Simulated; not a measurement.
# The substitutional impurity Al_Si in SiC (F-43m) at charge −1

One charge state (−1) of a substitutional impurity in SiC (F-43m), run in a cell of 54 host atoms with 1 Si taken out and 1 Al put in.

Calculated with an electronic-structure code; plane-wave PAW DFT, r2SCAN, HSE06 and PBE0; relaxation and single points of a defect supercell at fixed charge in a uniform background.

This is a report of a sequence of runs, with most program output left out.

In doubt: a hybrid run on one k-point (step 3), which bears on gaps, levels and energies.

## 1. Starting point

The cell holds 54 atoms: 26 Si, 27 C and 1 Al. Cell: a = 9.242 Å, b = 9.242 Å, c = 9.242 Å, α = 60.0°, β = 60.0°, γ = 60.0°. It derives from SiC (space group F-43m). Nearest the centre at fractional (0.333, 0.667, 0.667): Al35 at 0.00 Å, C30 at 1.89 Å, C34 at 1.89 Å, C36 at 1.89 Å, C18 at 1.89 Å, Si25 at 3.08 Å, Si23 at 3.08 Å, Si13 at 3.08 Å. The cell carries charge −1.

Coordinates:

```xyz
54
Lattice="0.0000 6.5349 6.5349 6.5349 0.0000 6.5349 6.5349 6.5349 0.0000" Properties=species:S:1:pos:R:3 pbc="T T T"
Si    0.0000    0.0000    0.0000
C     1.0891    1.0891    1.0891
Si    2.1783    2.1783    0.0000
C     3.2674    3.2674    1.0891
Si    4.3566    4.3566    0.0000
C     5.4457    5.4457    1.0891
Si    2.1783    0.0000    2.1783
C     3.2674    1.0891    3.2674
Si    4.3566    2.1783    2.1783
C     5.4457    3.2674    3.2674
Si    6.5349    4.3566    2.1783
C     7.6240    5.4457    3.2674
Si    4.3566    0.0000    4.3566
C     5.4457    1.0891    5.4457
Si    6.5349    2.1783    4.3566
C     7.6240    3.2674    5.4457
Si    8.7132    4.3566    4.3566
C     9.8023    5.4457    5.4457
Si    0.0000    2.1783    2.1783
C     1.0891    3.2674    3.2674
Si    2.1783    4.3566    2.1783
C     3.2674    5.4457    3.2674
Si    4.3566    6.5349    2.1783
C     5.4457    7.6240    3.2674
Si    2.1783    2.1783    4.3566
C     3.2674    3.2674    5.4457
Si    4.3566    4.3566    4.3566
C     5.4457    5.4457    5.4457
Si    6.5349    6.5349    4.3566
C     7.6240    7.6240    5.4457
Si    4.3566    2.1783    6.5349
C     5.4457    3.2674    7.6240
Si    6.5349    4.3566    6.5349
C     7.6240    5.4457    7.6240
Al    8.7132    6.5349    6.5349
C     9.8023    7.6240    7.6240
Si    0.0000    4.3566    4.3566
C     1.0891    5.4457    5.4457
Si    2.1783    6.5349    4.3566
C     3.2674    7.6240    5.4457
Si    4.3566    8.7132    4.3566
C     5.4457    9.8023    5.4457
Si    2.1783    4.3566    6.5349
C     3.2674    5.4457    7.6240
Si    4.3566    6.5349    6.5349
C     5.4457    7.6240    7.6240
Si    6.5349    8.7132    6.5349
C     7.6240    9.8023    7.6240
Si    4.3566    4.3566    8.7132
C     5.4457    5.4457    9.8023
Si    6.5349    6.5349    8.7132
C     7.6240    7.6240    9.8023
Si    8.7132    8.7132    8.7132
C     9.8023    9.8023    9.8023
```

The host's dielectric constants go in as inputs: 7.06 for the electrons alone, 10.43 with the ions, computed on the host (DFPT, PBEsol, on the r2SCAN cell), and a cell off the functional's own equilibrium shifts the ionic part.

The cell's shortest repeat is 9.2 Å.

## 2. Geometry, r2SCAN

Each atom starts 0.05 Å or so off its site in a random direction: a symmetric start keeps its symmetry, and would miss off-centre moves and Jahn–Teller distortions. Forces are taken on a 2×2×2 shifted mesh. The cell holds 1 electron more than the neutral one, with a uniform background that keeps it neutral on the whole.

File qm1.relax/input.yaml:

```yaml
crystal:
  lattice:
    - [0.0, 2.17829624, 2.17829624]
    - [2.17829624, 0.0, 2.17829624]
    - [2.17829624, 2.17829624, 0.0]
  atoms:
    - { symbol: Si, position: [0.0, 0.0, 0.0] }
    - { symbol: C, position: [0.25, 0.25, 0.25] }
  supercell: [3, 3, 3]
  defects: [{ substitution: { at: 34, symbol: Al } }]
total_charge: -1
basis:
  ecutwfc: 500
  xc_grid: 2
hamiltonian:
  xc: r2scan
  pseudopotentials: { kind: paw, paw: { folder: soft_1 } }
kpoints:
  mp_grid: { grid: [2, 2, 2], shift: [0.5, 0.5, 0.5] }
scf:
  occupations: { method: fixed }
  max_iter: 60
output:
  forces: true
  charged_corrections:
    epsilon: 7.06
    static_epsilon: 10.43
    defect_position: [0.333333, 0.666667, 0.666667]
relax:
  f_tol: 0.02
  max_steps: 60
  random_displacement: { amplitude: 0.05, seed: 8507 }
checkpoint:
  write: "../qm1.relax.run"
  compress: false
  write_wavefunctions: true
  write_every: 100000
```

Launch:

```
$ dft run input.yaml --threads 8 --pin off --max-ram 18841MiB --backend cpu --events-out ev --progress --plain --runs-dir out
```

The job ended after 64 s (8 threads of Arm Neoverse V2, shared host; peak memory 2.8 GiB; 8.2 min of CPU time).

Step by step:

```
step  energy less that of the first step (eV)  largest force component (eV/Å)
   1                                   0.0000                          2.5824
   2                                  -1.3813                          1.3067
   3                                  -1.7763                          0.0542
   4                                  -1.7763                          0.0542
   5                                  -1.7768                          0.0050
```

The atoms that moved most (Å, from the sites as typed, ahead of the random displacement, the mean shift of all atoms taken out):

```
atom      dx      dy      dz  length
 C36   0.045   0.045   0.045   0.077
 C34  -0.045  -0.045   0.045   0.077
 C18   0.045  -0.045  -0.044   0.077
 C30  -0.044   0.045  -0.044   0.077
Si47   0.004  -0.004  -0.017   0.018
Si25  -0.017  -0.004   0.004   0.018
Si13  -0.004  -0.017   0.004   0.018
Si51   0.004  -0.017  -0.004   0.018
```

The largest force component ends at 0.0050 eV/Å, within the tolerance of 0.02 eV/Å. The energy fell by 1.78 eV, counted from the randomly displaced start.

Neighbours of Al35 at the end:

```
atom  distance (Å)
 C34         1.963
 C18         1.963
 C30         1.964
 C36         1.964
Si33         3.074
Si17         3.074
Si29         3.074
Si21         3.074
 Si5         3.074
Si51         3.074
Si13         3.074
Si23         3.074
Si47         3.075
Si25         3.075
Si53         3.075
Si31         3.075
```

## 3. Relaxation, HSE06

A change of functional changes the forces, most of all where a carrier localises, so the structure is relaxed again under HSE06.

The sampling is now one point at (¼, ¼, ¼).

File qm1.hrelax/input.yaml:

```yaml
crystal:
  checkpoint: "../qm1.relax.run"
  host: checkpoint
total_charge: -1
basis:
  ecutwfc: 420
  xc_grid: 2
hamiltonian:
  xc: hse06
  pseudopotentials: { kind: paw, paw: { folder: soft_1 } }
kpoints:
  mp_grid: { grid: [1, 1, 1], shift: [0.25, 0.25, 0.25] }
scf:
  occupations: { method: fixed }
  max_iter: 60
output:
  forces: true
  charged_corrections:
    epsilon: 7.06
    static_epsilon: 10.43
    defect_position: [0.333333, 0.666667, 0.666667]
relax:
  f_tol: 0.03
  max_steps: 40
  escape_saddle: false
checkpoint:
  write: "../qm1.hrelax.run"
  compress: false
  write_wavefunctions: true
  write_every: 100000
```

The job ended after 78 s (8 threads; peak memory 1.2 GiB).

Step by step:

```
step  energy less that of the first step (eV)  largest force component (eV/Å)
   1                                   0.0000                          0.1806
   2                                  -0.0070                          0.0809
   3                                  -0.0103                          0.0136
```

The atoms that moved most (Å):

```
atom      dx      dy      dz  length
 C36   0.006   0.006   0.006   0.011
 C30  -0.002   0.005  -0.002   0.006
 C18   0.005  -0.002  -0.002   0.006
 C34  -0.002  -0.002   0.005   0.006
Al35  -0.003  -0.003  -0.003   0.005
```

The largest force component ends at 0.0136 eV/Å, within the tolerance of 0.03 eV/Å. The energy fell by 0.01 eV.

Neighbours of Al35 at the end:

```
atom  distance (Å)
 C30         1.968
 C18         1.968
 C34         1.968
 C36         1.980
Si29         3.073
Si17         3.073
Si33         3.073
Si47         3.076
Si25         3.076
Si51         3.076
Si13         3.076
 Si5         3.076
Si21         3.076
Si31         3.076
Si23         3.076
Si53         3.076
```

## 4. Single point

Defect states can disperse in a cell of this size, so the energy is taken again at a 2×2×2 shifted mesh, on the relaxed structure. This run also reports how far each state near the gap is spread.

The sampling is now a 2×2×2 shifted mesh.

File qm1.hyb/input.yaml:

```yaml
crystal:
  checkpoint: "../qm1.hrelax.run"
  host: checkpoint
total_charge: -1
basis:
  ecutwfc: 420
  xc_grid: 2
hamiltonian:
  xc: hse06
  pseudopotentials: { kind: paw, paw: { folder: soft_1 } }
kpoints:
  mp_grid: { grid: [2, 2, 2], shift: [0.5, 0.5, 0.5] }
scf:
  occupations: { method: fermi_dirac, width: 0.01 }
  max_iter: 60
output:
  forces: true
  charged_corrections:
    epsilon: 7.06
    static_epsilon: 10.43
    defect_position: [0.333333, 0.666667, 0.666667]
  eigenvalues: true
  eigenstates: { localisation: true }
  populations: true
checkpoint:
  read: "../qm1.hrelax.run"
  write: "../qm1.hyb.run"
  compress: false
  write_wavefunctions: false
  write_every: 100000
```

It took 81 s on 8 threads; peak memory 4.5 GiB.

Under HSE06 at a 2×2×2 shifted mesh the largest force component on this structure is 0.17 eV/Å, so it isn't at rest in these settings.

From eigenstates.tsv, first k-point; energies on the run's zero. The participation number counts the atoms that a state is spread over, of 54; bands count from 0.

```
spin  band  energy (eV)  occupation  participation  largest share on  share
both   102        8.039        2.00           33.3               C28   0.06
both   103        8.314        2.00           13.5               C36   0.22
both   104        8.339        2.00           28.2               C30   0.10
both   105        8.339        2.00           28.2               C18   0.09
both   106        8.854        2.00           22.1               C30   0.13
both   107        8.854        2.00           22.1               C18   0.12
both   108       12.235        0.00           49.6              Si45   0.03
both   109       12.235        0.00           49.6               Si3   0.03
both   110       12.248        0.00           49.5              Si37   0.03
both   111       13.004        0.00           50.2              Si19   0.03
both   112       13.004        0.00           50.2              Si41   0.03
```

Under HSE06 at the first k-point of a 2×2×2 shifted mesh, the highest filled state is spread over 22 of 54 atoms, and the lowest empty one, 3.38 eV above it, is spread over 50 of 54 atoms.

Löwdin populations of the atoms near the centre, and their excess over far atoms of the same element, which can also hold differences between inequivalent host sites (the log counts sites from 0):

```
atom  distance from the centre (Å)  electrons  excess
Al35                          0.01      2.136       -
 C34                          1.96      5.050   0.084
 C18                          1.97      5.050   0.084
 C30                          1.98      5.050   0.084
 C36                          1.98      5.050   0.084
Si21                          3.07      2.969  -0.010
Si23                          3.07      2.968  -0.011
 Si5                          3.07      2.969  -0.010
```

## 5. Single point on the relaxed structure, PBE0

PBE0 on the same structure is run to see how far the result rests on the functional.

qm1.hyb2/input.yaml, as its differences from qm1.hyb/input.yaml of step 4:

```diff
@@ -8,3 +8,3 @@
 hamiltonian:
-  xc: hse06
+  xc: pbe0
   pseudopotentials: { kind: paw, paw: { folder: soft_1 } }
@@ -22,7 +22,5 @@
   eigenvalues: true
-  eigenstates: { localisation: true }
-  populations: true
 checkpoint:
   read: "../qm1.hrelax.run"
-  write: "../qm1.hyb.run"
+  write: "../qm1.hyb2.run"
   compress: false
```

Elapsed: 77 s, on 8 threads; peak memory 4.5 GiB.

Under PBE0 at a 2×2×2 shifted mesh the largest force component on this structure is 0.17 eV/Å, so it isn't at rest in these settings. Filled and empty levels lie 3.45 eV apart.

## 6. What came out

- charge: −1
- total moment: none, the run has no spin polarisation
- energy gained in the first finished relaxation of this state as set up: 1.78 eV, from the randomly displaced start
- largest displacement from the ideal sites (HSE06): 0.09 Å, counted against the far atoms
- neighbours of Al35 (HSE06): C 1.97, C 1.97, C 1.97, C 1.98, Si 3.07, Si 3.07, Si 3.07, Si 3.08, Si 3.08, Si 3.08, Si 3.08, Si 3.08, Si 3.08, Si 3.08 Å
- move of Al35 off its site: 0.01 Å
- highest filled state at the first k-point: spread over 22 of 54 atoms
- lowest empty state at the first k-point: 3.38 eV above it, spread over 50 of 54 atoms

What this shows: At charge −1 the cell relaxes by 1.78 eV from its start (a figure that depends in part on that start) in its first finished relaxation; after the last one (HSE06) atoms stand up to 0.09 Å from the ideal sites; at the first k-point the highest filled state is spread over 22 of 54 atoms and the lowest empty one lies 3.38 eV above it. The energy fell by 1.777 eV from the randomly displaced start; against the sites as typed, C36 ends farthest off, by 0.08 Å, once the mean shift is taken out. Under HSE06, first to last step the energy falls by 0.010 eV; the largest move, 0.011 Å, is that of C36. Under HSE06 at a 2×2×2 shifted mesh the largest force component on this structure is 0.17 eV/Å, so it isn't at rest in these settings. Keep in mind: the structures are those of HSE06; force components of up to 0.17 eV/Å remain in a run at the final settings.

[Logs are printed without paths, hosts, clocks, repeated set-up lines and the standing remarks that a program may print on its own settings, such as how far it seeks lower states.]

[Hosts, paths, dates, database ids (printed as entryN), source tags and the programs' standing remarks are cut or masked in the printed files.]

[A defect's name tells the site on which it was built; relaxed atoms can leave that site.]

[For some hosts the program warned that the k-mesh of the response run may be too coarse for force constants and the static dielectric constant; such warnings are not shown here.]
